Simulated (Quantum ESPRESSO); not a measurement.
# Strain and the band edges of CdSiN2 (invented, alpha-NaFeO2 type)

Wanted: volume and shear deformation potentials of CdSiN2 (invented, alpha-NaFeO2 type), with elastic constants from the same runs. The cell was relaxed beforehand at this level; its volume lies 5.6 % over that of the starting entry.

Program: Quantum ESPRESSO 7.5. Level of theory: DFT PBE, scalar-relativistic, plane waves, GBRV ultrasoft pseudopotentials. Results are calculated unless marked as measured.

Report form: the programs' logs are mostly left out.

## 1. Set-up

It takes space group R-3m (No. 166, trigonal). The conventional cell has a = 2.923 Å, b = 2.923 Å, c = 16.657 Å, α = 90.00°, β = 90.00°, γ = 120.00°. Nearest to Cd lie 6 N at 2.47 Å and 6 Cd at 2.92 Å and 6 Si at 3.25 Å. Nearest to Si lie 6 N at 1.95 Å and 6 Si at 2.92 Å and 6 Cd at 3.25 Å. N has 3 Si at 1.95 Å and 3 Cd at 2.47 Å nearest. Farther neighbours and most contacts between anions are not listed.

## 2. Ground state

The self-consistent density of the unstrained cell, on which its band runs build.

Contents of scf.in:

```
&CONTROL
  calculation = 'scf'
  prefix      = 'x'
  outdir      = './tmp'
  pseudo_dir  = './pseudo'
  tprnfor     = .true.
  tstress     = .true.
/
&SYSTEM
  ibrav       = 0
  nat         = 4
  ntyp        = 3
  ecutwfc     = 45.0
  ecutrho     = 270.0
  occupations = 'fixed'
  nbnd        = 15
/
&ELECTRONS
  conv_thr         = 1.0d-12
  mixing_beta      = 0.7
  electron_maxstep = 100
/
ATOMIC_SPECIES
 Cd    112.4140  Cd.upf
 Si     28.0850  Si.upf
 N      14.0070  N.upf
CELL_PARAMETERS angstrom
     1.461696236    0.843910716    5.552166746
    -1.461696236    0.843910716    5.552166746
     0.000000000   -1.687821430    5.552166746
ATOMIC_POSITIONS crystal
 Cd     0.000000000   0.000000000   0.000000000
 Si     0.500000000   0.500000000   0.500000000
 N      0.225328850   0.225328850   0.225328850
 N      0.774671150   0.774671150   0.774671150
K_POINTS automatic
 12 12 12 0 0 0
```

On the command line:

```console
> OMP_NUM_THREADS=1 mpirun -n 4 pw.x -nk 4 -in scf.in > scf.out
```

Wall time 69 s (4 MPI ranks of Arm Neoverse V2, shared host); peak memory 0.11 GiB; 4.6 min of CPU time.

Numbers from this step:

```yaml
free_energy: -2239.8303 eV
energy_per_atom: -559.9576 eV
volume_per_atom: 10.27 Å³
pressure: 0.2670 GPa
gap_on_the_ground_state_mesh: 0.9717 eV
```

At this level the gap is 0.97 eV on the k-mesh of the self-consistent run, which can miss the band edges.

## 3. Curvature at the band edges

The curvature is taken from levels at small steps around each extremum, in 13 directions and at two step lengths.

Contents of bands.in:

```
&CONTROL
  verbosity = 'high'
  calculation = 'bands'
  prefix      = 'x'
  outdir      = './tmp'
  pseudo_dir  = './pseudo'
/
&SYSTEM
  nbnd = 23
  ibrav       = 0
  nat         = 4
  ntyp        = 3
  ecutwfc     = 45.0
  ecutrho     = 270.0
  occupations = 'fixed'
/
&ELECTRONS
  diago_full_acc = .true.
  diago_thr_init = 1.0d-9
  conv_thr         = 1.0d-12
  mixing_beta      = 0.7
  electron_maxstep = 100
/
ATOMIC_SPECIES
 Cd    112.4140  Cd.upf
 Si     28.0850  Si.upf
 N      14.0070  N.upf
CELL_PARAMETERS angstrom
     1.461696236    0.843910716    5.552166746
    -1.461696236    0.843910716    5.552166746
     0.000000000   -1.687821430    5.552166746
ATOMIC_POSITIONS crystal
 Cd     0.000000000   0.000000000   0.000000000
 Si     0.500000000   0.500000000   0.500000000
 N      0.225328850   0.225328850   0.225328850
 N      0.774671150   0.774671150   0.774671150
K_POINTS crystal
 212
   0.000000000  0.000000000  0.000000000 1
   0.001861089 -0.001861089  0.000000000 1
   0.001074500  0.001074500 -0.002149001 1
   0.007069238  0.007069238  0.007069238 1
   0.002075776 -0.000556202 -0.001519573 1
   0.000556202 -0.002075776  0.001519573 1
   0.006314695  0.003682717  0.004998706 1
  -0.003682717 -0.006314695 -0.004998706 1
      [... 204 more points cut here ...]
```

On the command line:

```console
> OMP_NUM_THREADS=1 mpirun -n 4 pw.x -nk 4 -in bands.in > bands.out
```

Wall time 67 s (4 MPI ranks); peak memory 0.08 GiB.

This step gave:

```
gap                             : 0.9333 eV
least direct gap at the extrema : 1.665 eV
```

Principal masses from central differences at 0.008 and 0.03 1/Å; none where several bands meet, where no mass tensor could be fitted or where the gap at the point is too small for a parabola; 0.04 and 0.08 1/Å away from Γ, extrapolated to zero step, since the plane-wave count jumps with k. Band extrema:

| band | point | k1 | k2 | k3 | valleys in the zone | degeneracy | E - E_VBM (eV) | direct gap there (eV) | m1 (m_e) | m2 (m_e) | m3 (m_e) | DOS mass of one valley (m_e) | conductivity mass (m_e) | non-parabolicity (1/eV) |
| --- | --- | --- | --- | --- | --- | --- | --- | --- | --- | --- | --- | --- | --- | --- |
| conduction | Γ | 0 | 0 | 0 | 1 | 1 | 0.9333 | 1.665 | 0.126 | 0.267 | 0.267 | 0.207 | 0.194 | - |
| conduction | (-0.01,0.38,0.38) | -0.0133 | 0.3791 | 0.3791 | 6 | 1 | 1.685 | 2.29 | 0.34 | 0.398 | 0.693 | 0.454 | 0.435 | - |
| valence | Γ-S_0 0.59 | -0.0015 | 0.199 | -0.2008 | 6 | 1 | 0 | 2.839 | 0.324 | 0.996 | 1.47 | 0.78 | 0.629 | - |
| valence | (-0.55,-0.55,-0.39) | 0.4467 | 0.4467 | -0.3899 | 6 | 1 | -0.4098 | 3.537 | 0.337 | 1.76 | 4.51 | 1.39 | 0.798 | - |

The refined gap is 0.933 eV, 38 meV under the value on the ground-state mesh, which misses an extremum.

## 4. Ground state of the strained cell: uniform, +1 %

Uniform scaling of the cell gives the volume potentials and the stiffness against it.

The cell differs from the one that the last finished run ended in (a 5.803 → 5.861 Å, b 5.803 → 5.861 Å, c 5.803 → 5.861 Å).

Contents of relax.in:

```
&CONTROL
  calculation   = 'relax'
  prefix        = 'x'
  outdir        = './tmp'
  pseudo_dir    = './pseudo'
  tprnfor       = .true.
  tstress       = .true.
  forc_conv_thr = 1.5d-04
  etot_conv_thr = 1.0d-06
  nstep         = 40
/
&SYSTEM
  ibrav       = 0
  nat         = 4
  ntyp        = 3
  ecutwfc     = 45.0
  ecutrho     = 270.0
  occupations = 'fixed'
  nbnd        = 15
/
&ELECTRONS
  conv_thr         = 1.0d-10
  mixing_beta      = 0.7
  electron_maxstep = 100
/
&IONS
/
ATOMIC_SPECIES
 Cd    112.4140  Cd.upf
 Si     28.0850  Si.upf
 N      14.0070  N.upf
CELL_PARAMETERS angstrom
     1.476313198    0.852349823    5.607688413
    -1.476313198    0.852349823    5.607688413
     0.000000000   -1.704699645    5.607688414
ATOMIC_POSITIONS crystal
 Cd     0.000000000   0.000000000   0.000000000
 Si     0.500000000   0.500000000   0.500000000
 N      0.225328850   0.225328850   0.225328850
 N      0.774671150   0.774671150   0.774671150
K_POINTS automatic
 9 9 9 0 0 0
```

On the command line:

```console
> OMP_NUM_THREADS=1 mpirun -n 4 pw.x -nk 4 -in relax.in > relax.out
```

Wall time 84 s (4 MPI ranks); peak memory 0.18 GiB; 5.6 min of CPU time.

Step by step:

```csv
step,energy less that of the first step (eV),largest force (eV/Å)
1,0.0000,0.1677
2,-0.0009,0.0980
3,-0.0014,0.0212
4,-0.0014,0.0000
5,-0.0014,0.0000
```

The relaxed structure:

```xyz
4
Lattice="1.4763 0.8523 5.6077 -1.4763 0.8523 5.6077 0.0000 -1.7047 5.6077" Properties=species:S:1:pos:R:3 pbc="T T T"
Cd    0.0000    0.0000    0.0000
Si    0.0000    0.0000    8.4115
N     0.0000    0.0000    3.7824
N     0.0000    0.0000   13.0406
```

The relaxation ends 0.3 meV an atom lower, with a largest force of 2.0e-5 eV/Å.

## 5. Strained cell: uniform, +1 %

The levels at the band extrema in this cell.

Contents of bands.in:

```
&CONTROL
  verbosity = 'high'
  calculation   = 'bands'
  prefix        = 'x'
  outdir        = './tmp'
  pseudo_dir    = './pseudo'
/
&SYSTEM
  nbnd = 20
  ibrav       = 0
  nat         = 4
  ntyp        = 3
  ecutwfc     = 45.0
  ecutrho     = 270.0
  occupations = 'fixed'
/
&ELECTRONS
  diago_full_acc = .true.
  diago_thr_init = 1.0d-9
  conv_thr         = 1.0d-10
  mixing_beta      = 0.7
  electron_maxstep = 100
/
ATOMIC_SPECIES
 Cd    112.4140  Cd.upf
 Si     28.0850  Si.upf
 N      14.0070  N.upf
CELL_PARAMETERS angstrom
     1.476313198    0.852349823    5.607688413
    -1.476313198    0.852349823    5.607688413
     0.000000000   -1.704699645    5.607688414
ATOMIC_POSITIONS crystal
 Cd     0.000000000   0.000000000   0.000000000
 Si     0.500000000   0.500000000   0.500000000
 N      0.224835702   0.224835702   0.224835702
 N      0.775164298   0.775164298   0.775164298
K_POINTS crystal
 7
   0.000000000  0.000000000  0.000000000 1
   0.001500431 -0.198954143  0.200845357 1
   0.001500431  0.200845357 -0.198954143 1
  -0.198954143  0.001500431  0.200845357 1
   0.200845357  0.001500431 -0.198954143 1
  -0.198954143  0.200845357  0.001500431 1
   0.200845357 -0.198954143  0.001500431 1
```

On the command line:

```console
> OMP_NUM_THREADS=1 mpirun -n 4 pw.x -nk 4 -in bands.in > bands.out
```

It took 3.4 s on 4 MPI ranks; peak memory 0.18 GiB.

From the highest filled level of the list; bands 1 to 13 are filled. Levels at the listed points:

```
    k1      k2      k3  band 11 (eV)  band 12 (eV)  band 13 (eV)  band 14 (eV)  band 15 (eV)  band 16 (eV)
     0       0       0        -1.274         -0.73         -0.73        0.7004         5.292         6.349
0.0015  -0.199  0.2008        -2.933        -2.239             0         2.682         6.479         7.841
0.0015  0.2008  -0.199        -2.933        -2.239             0         2.682         6.479         7.841
-0.199  0.0015  0.2008        -2.933        -2.239             0         2.682         6.479         7.841
0.2008  0.0015  -0.199        -2.933        -2.239             0         2.682         6.479         7.841
-0.199  0.2008  0.0015        -2.933        -2.239             0         2.682         6.479         7.841
0.2008  -0.199  0.0015        -2.933        -2.239             0         2.682         6.479         7.841
```

## 6. Ground state of the strained cell: uniform, -1 %

The same strain reversed: the difference of the two runs gives the linear term.

The cell differs from the one that the last finished run ended in (a 5.861 → 5.745 Å, b 5.861 → 5.745 Å, c 5.861 → 5.745 Å).

Changes to relax.in since step 4:

```diff
@@ -32,5 +32,5 @@
 CELL_PARAMETERS angstrom
-     1.476313198    0.852349823    5.607688413
-    -1.476313198    0.852349823    5.607688413
-     0.000000000   -1.704699645    5.607688414
+     1.447079274    0.835471609    5.496645078
+    -1.447079274    0.835471609    5.496645078
+     0.000000000   -1.670943216    5.496645079
 ATOMIC_POSITIONS crystal
```

On the command line:

```console
> OMP_NUM_THREADS=1 mpirun -n 4 pw.x -nk 4 -in relax.in > relax.out
```

Elapsed: 71 s, on 4 MPI ranks; peak memory 0.18 GiB; 4.7 min of CPU time.

Relaxation path:

| step | energy less that of the first step (eV) | largest force (eV/Å) |
| --- | --- | --- |
| 1 | 0.0000 | 0.1829 |
| 2 | -0.0010 | 0.0930 |
| 3 | -0.0014 | 0.0002 |
| 4 | -0.0014 | 0.0001 |

Final coordinates:

```cif
data_structure
_symmetry_space_group_name_H-M 'P 1'
_symmetry_Int_Tables_number 1
_cell_length_a 5.7450
_cell_length_b 5.7450
_cell_length_c 5.7450
_cell_angle_alpha 29.178
_cell_angle_beta 29.178
_cell_angle_gamma 29.178
_cell_volume 39.87
loop_
_atom_site_label
_atom_site_type_symbol
_atom_site_fract_x
_atom_site_fract_y
_atom_site_fract_z
_atom_site_occupancy
Cd1 Cd 0.00000 0.00000 0.00000 1
Si2 Si 0.50000 0.50000 0.50000 1
N3 N 0.22579 0.22579 0.22579 1
N4 N 0.77421 0.77421 0.77421 1
```

The relaxation ends 0.4 meV an atom lower, with a largest force of 1.1e-4 eV/Å.

## 7. Strained cell: uniform, -1 %

Changes to bands.in since step 5:

```diff
@@ -28,5 +28,5 @@
 CELL_PARAMETERS angstrom
-     1.476313198    0.852349823    5.607688413
-    -1.476313198    0.852349823    5.607688413
-     0.000000000   -1.704699645    5.607688414
+     1.447079274    0.835471609    5.496645078
+    -1.447079274    0.835471609    5.496645078
+     0.000000000   -1.670943216    5.496645079
 ATOMIC_POSITIONS crystal
@@ -34,4 +34,4 @@
  Si     0.500000000   0.500000000   0.500000000
- N      0.224835702   0.224835702   0.224835702
- N      0.775164298   0.775164298   0.775164298
+ N      0.225793508   0.225793508   0.225793508
+ N      0.774206492   0.774206492   0.774206492
 K_POINTS crystal
```

On the command line:

```console
> OMP_NUM_THREADS=1 mpirun -n 4 pw.x -nk 4 -in bands.in > bands.out
```

Run time: 3.4 s. Hardware: 4 MPI ranks; peak memory 0.18 GiB.

From the highest filled level of the list; bands 1 to 13 are filled. Levels at the listed points:

| k1 | k2 | k3 | band 11 (eV) | band 12 (eV) | band 13 (eV) | band 14 (eV) | band 15 (eV) | band 16 (eV) |
| --- | --- | --- | --- | --- | --- | --- | --- | --- |
| 0 | 0 | 0 | -1.311 | -0.7387 | -0.7387 | 1.173 | 5.596 | 6.994 |
| 0.0015 | -0.199 | 0.2008 | -3.072 | -2.384 | 0 | 2.998 | 6.952 | 8.28 |
| 0.0015 | 0.2008 | -0.199 | -3.072 | -2.384 | 0 | 2.998 | 6.952 | 8.28 |
| -0.199 | 0.0015 | 0.2008 | -3.072 | -2.384 | 0 | 2.998 | 6.952 | 8.28 |
| 0.2008 | 0.0015 | -0.199 | -3.072 | -2.384 | 0 | 2.998 | 6.952 | 8.28 |
| -0.199 | 0.2008 | 0.0015 | -3.072 | -2.384 | 0 | 2.998 | 6.952 | 8.28 |
| 0.2008 | -0.199 | 0.0015 | -3.072 | -2.384 | 0 | 2.998 | 6.952 | 8.28 |

## 8. Ground state of the strained cell: along x, +1 %

A stretch along x gives the potentials and stresses for that axis.

The cell differs from the one that the last finished run ended in (a 5.745 → 5.807 Å, b 5.745 → 5.807 Å, c 5.745 → 5.803 Å, γ 29.2 → 29.5°).

Changes to relax.in since step 6:

```diff
@@ -32,5 +32,5 @@
 CELL_PARAMETERS angstrom
-     1.447079274    0.835471609    5.496645078
-    -1.447079274    0.835471609    5.496645078
-     0.000000000   -1.670943216    5.496645079
+     1.476313198    0.843910716    5.552166746
+    -1.476313198    0.843910716    5.552166746
+     0.000000000   -1.687821430    5.552166746
 ATOMIC_POSITIONS crystal
```

On the command line:

```console
> OMP_NUM_THREADS=1 mpirun -n 4 pw.x -nk 4 -in relax.in > relax.out
```

The job ended after 3.7 min (4 MPI ranks; peak memory 0.18 GiB).

The steps of the relaxation:

```
step  energy less that of the first step (eV)  largest force (eV/Å)
   1                                   0.0000                0.0446
   2                                  -0.0001                0.0360
   3                                  -0.0001                0.0273
   4                                  -0.0002                0.0155
   5                                  -0.0002                0.0059
   6                                  -0.0002                0.0036
```

Final coordinates:

```cif
data_structure
_symmetry_space_group_name_H-M 'P 1'
_symmetry_Int_Tables_number 1
_cell_length_a 5.8067
_cell_length_b 5.8067
_cell_length_c 5.8030
_cell_angle_alpha 29.243
_cell_angle_beta 29.243
_cell_angle_gamma 29.457
_cell_volume 41.50
loop_
_atom_site_label
_atom_site_type_symbol
_atom_site_fract_x
_atom_site_fract_y
_atom_site_fract_z
_atom_site_occupancy
Cd1 Cd 0.00000 0.00000 0.00000 1
Si2 Si 0.50000 0.50000 0.50000 1
N3 N 0.22631 0.22631 0.22321 1
N4 N 0.77369 0.77369 0.77679 1
```

From the first step to the last the energy fell by 0.000 eV, and the largest move was 0.005 Å (N4 and 1 other atom alike).

## 9. Strained cell: along x, +1 %

Changes to bands.in since step 7:

```diff
@@ -28,5 +28,5 @@
 CELL_PARAMETERS angstrom
-     1.447079274    0.835471609    5.496645078
-    -1.447079274    0.835471609    5.496645078
-     0.000000000   -1.670943216    5.496645079
+     1.476313198    0.843910716    5.552166746
+    -1.476313198    0.843910716    5.552166746
+     0.000000000   -1.687821430    5.552166746
 ATOMIC_POSITIONS crystal
@@ -34,4 +34,4 @@
  Si     0.500000000   0.500000000   0.500000000
- N      0.225793508   0.225793508   0.225793508
- N      0.774206492   0.774206492   0.774206492
+ N      0.226309940   0.226309940   0.223210118
+ N      0.773690060   0.773690060   0.776789882
 K_POINTS crystal
```

On the command line:

```console
> OMP_NUM_THREADS=1 mpirun -n 4 pw.x -nk 4 -in bands.in > bands.out
```

It took 3.4 s on 4 MPI ranks; peak memory 0.18 GiB; 13 s of CPU time.

From the highest filled level of the list; bands 1 to 13 are filled. Levels at the listed points:

| k1 | k2 | k3 | band 11 (eV) | band 12 (eV) | band 13 (eV) | band 14 (eV) | band 15 (eV) | band 16 (eV) |
| --- | --- | --- | --- | --- | --- | --- | --- | --- |
| 0 | 0 | 0 | -1.302 | -0.7863 | -0.7845 | 0.8598 | 5.293 | 6.499 |
| 0.0015 | -0.199 | 0.2008 | -3.005 | -2.316 | -0.0361 | 2.795 | 6.523 | 7.903 |
| 0.0015 | 0.2008 | -0.199 | -3.004 | -2.317 | -0.0364 | 2.795 | 6.522 | 7.905 |
| -0.199 | 0.0015 | 0.2008 | -3.005 | -2.316 | -0.0361 | 2.795 | 6.523 | 7.903 |
| 0.2008 | 0.0015 | -0.199 | -3.004 | -2.317 | -0.0364 | 2.795 | 6.522 | 7.905 |
| -0.199 | 0.2008 | 0.0015 | -3.052 | -2.347 | 0 | 2.822 | 6.614 | 8.005 |
| 0.2008 | -0.199 | 0.0015 | -3.052 | -2.347 | 0 | 2.822 | 6.614 | 8.005 |

## 10. Ground state of the strained cell: along x, -1 %

The opposite sign, so that central differences cancel the even orders.

The cell differs from the one that the last finished run ended in (γ 29.5 → 28.9°; other edges change by under 0.2 %).

Changes to relax.in since step 8:

```diff
@@ -32,4 +32,4 @@
 CELL_PARAMETERS angstrom
-     1.476313198    0.843910716    5.552166746
-    -1.476313198    0.843910716    5.552166746
+     1.447079274    0.843910716    5.552166746
+    -1.447079274    0.843910716    5.552166746
      0.000000000   -1.687821430    5.552166746
```

On the command line:

```console
> OMP_NUM_THREADS=1 mpirun -n 4 pw.x -nk 4 -in relax.in > relax.out
```

Wall time 3.7 min (4 MPI ranks); peak memory 0.18 GiB.

Hardly anything moved in the relaxation; the energy changed by under 0.2 meV an atom.

## 11. Strained cell: along x, -1 %

Changes to bands.in since step 9:

```diff
@@ -28,4 +28,4 @@
 CELL_PARAMETERS angstrom
-     1.476313198    0.843910716    5.552166746
-    -1.476313198    0.843910716    5.552166746
+     1.447079274    0.843910716    5.552166746
+    -1.447079274    0.843910716    5.552166746
      0.000000000   -1.687821430    5.552166746
@@ -34,4 +34,4 @@
  Si     0.500000000   0.500000000   0.500000000
- N      0.226309940   0.226309940   0.223210118
- N      0.773690060   0.773690060   0.776789882
+ N      0.224430519   0.224430519   0.227311188
+ N      0.775569481   0.775569481   0.772688812
 K_POINTS crystal
```

On the command line:

```console
> OMP_NUM_THREADS=1 mpirun -n 4 pw.x -nk 4 -in bands.in > bands.out
```

The job ended after 3.3 s (4 MPI ranks; peak memory 0.18 GiB; 13 s of CPU time).

From the highest filled level of the list; bands 1 to 13 are filled. Levels at the listed points:

| k1 | k2 | k3 | band 11 (eV) | band 12 (eV) | band 13 (eV) | band 14 (eV) | band 15 (eV) | band 16 (eV) |
| --- | --- | --- | --- | --- | --- | --- | --- | --- |
| 0 | 0 | 0 | -1.243 | -0.7044 | -0.7025 | 0.9693 | 5.553 | 6.811 |
| 0.0015 | -0.199 | 0.2008 | -3.028 | -2.334 | -2.00e-4 | 2.848 | 6.868 | 8.173 |
| 0.0015 | 0.2008 | -0.199 | -3.029 | -2.333 | 0 | 2.848 | 6.869 | 8.171 |
| -0.199 | 0.0015 | 0.2008 | -3.028 | -2.334 | -2.00e-4 | 2.848 | 6.868 | 8.173 |
| 0.2008 | 0.0015 | -0.199 | -3.029 | -2.333 | 0 | 2.848 | 6.869 | 8.171 |
| -0.199 | 0.2008 | 0.0015 | -2.982 | -2.305 | -0.0353 | 2.822 | 6.778 | 8.077 |
| 0.2008 | -0.199 | 0.0015 | -2.982 | -2.305 | -0.0353 | 2.822 | 6.778 | 8.077 |

## 12. Ground state of the strained cell: along z, +1 %

A stretch along z gives the potentials and stresses for that axis.

The cell differs from the one that the last finished run ended in (a 5.799 → 5.856 Å, b 5.799 → 5.856 Å, c 5.803 → 5.856 Å, α 29.1 → 28.9°, β 29.1 → 28.9°).

Changes to relax.in since step 10:

```diff
@@ -32,5 +32,5 @@
 CELL_PARAMETERS angstrom
-     1.447079274    0.843910716    5.552166746
-    -1.447079274    0.843910716    5.552166746
-     0.000000000   -1.687821430    5.552166746
+     1.461696236    0.843910716    5.607688413
+    -1.461696236    0.843910716    5.607688413
+     0.000000000   -1.687821430    5.607688414
 ATOMIC_POSITIONS crystal
```

On the command line:

```console
> OMP_NUM_THREADS=1 mpirun -n 4 pw.x -nk 4 -in relax.in > relax.out
```

Wall time 71 s (4 MPI ranks); peak memory 0.18 GiB.

## 13. Strained cell: along z, +1 %

Changes to bands.in since step 11:

```diff
@@ -28,5 +28,5 @@
 CELL_PARAMETERS angstrom
-     1.447079274    0.843910716    5.552166746
-    -1.447079274    0.843910716    5.552166746
-     0.000000000   -1.687821430    5.552166746
+     1.461696236    0.843910716    5.607688413
+    -1.461696236    0.843910716    5.607688413
+     0.000000000   -1.687821430    5.607688414
 ATOMIC_POSITIONS crystal
@@ -34,4 +34,4 @@
  Si     0.500000000   0.500000000   0.500000000
- N      0.224430519   0.224430519   0.227311188
- N      0.775569481   0.775569481   0.772688812
+ N      0.224934724   0.224934724   0.224934724
+ N      0.775065276   0.775065276   0.775065276
 K_POINTS crystal
```

On the command line:

```console
> OMP_NUM_THREADS=1 mpirun -n 4 pw.x -nk 4 -in bands.in > bands.out
```

It took 3.3 s on 4 MPI ranks; peak memory 0.18 GiB.

From the highest filled level of the list; bands 1 to 13 are filled. Levels at the listed points:

| k1 | k2 | k3 | band 11 (eV) | band 12 (eV) | band 13 (eV) | band 14 (eV) | band 15 (eV) | band 16 (eV) |
| --- | --- | --- | --- | --- | --- | --- | --- | --- |
| 0 | 0 | 0 | -1.232 | -0.6603 | -0.6603 | 0.791 | 5.538 | 6.646 |
| 0.0015 | -0.199 | 0.2008 | -2.938 | -2.247 | 0 | 2.7 | 6.748 | 8.023 |
| 0.0015 | 0.2008 | -0.199 | -2.938 | -2.247 | 0 | 2.7 | 6.748 | 8.023 |
| -0.199 | 0.0015 | 0.2008 | -2.938 | -2.247 | 0 | 2.7 | 6.748 | 8.023 |
| 0.2008 | 0.0015 | -0.199 | -2.938 | -2.247 | 0 | 2.7 | 6.748 | 8.023 |
| -0.199 | 0.2008 | 0.0015 | -2.938 | -2.247 | 0 | 2.7 | 6.748 | 8.023 |
| 0.2008 | -0.199 | 0.0015 | -2.938 | -2.247 | 0 | 2.7 | 6.748 | 8.023 |

[end of part 1 of 2]

[Launcher and loader lines and one remark on files are left out of these logs.]

[Logs are printed without paths, hosts, clocks, repeated set-up lines and the standing remarks that a program may print on its own settings, such as how far it seeks lower states.]

[Hosts, paths, dates, database ids (printed as entryN), source tags and the programs' standing remarks are cut or masked in the printed files.]
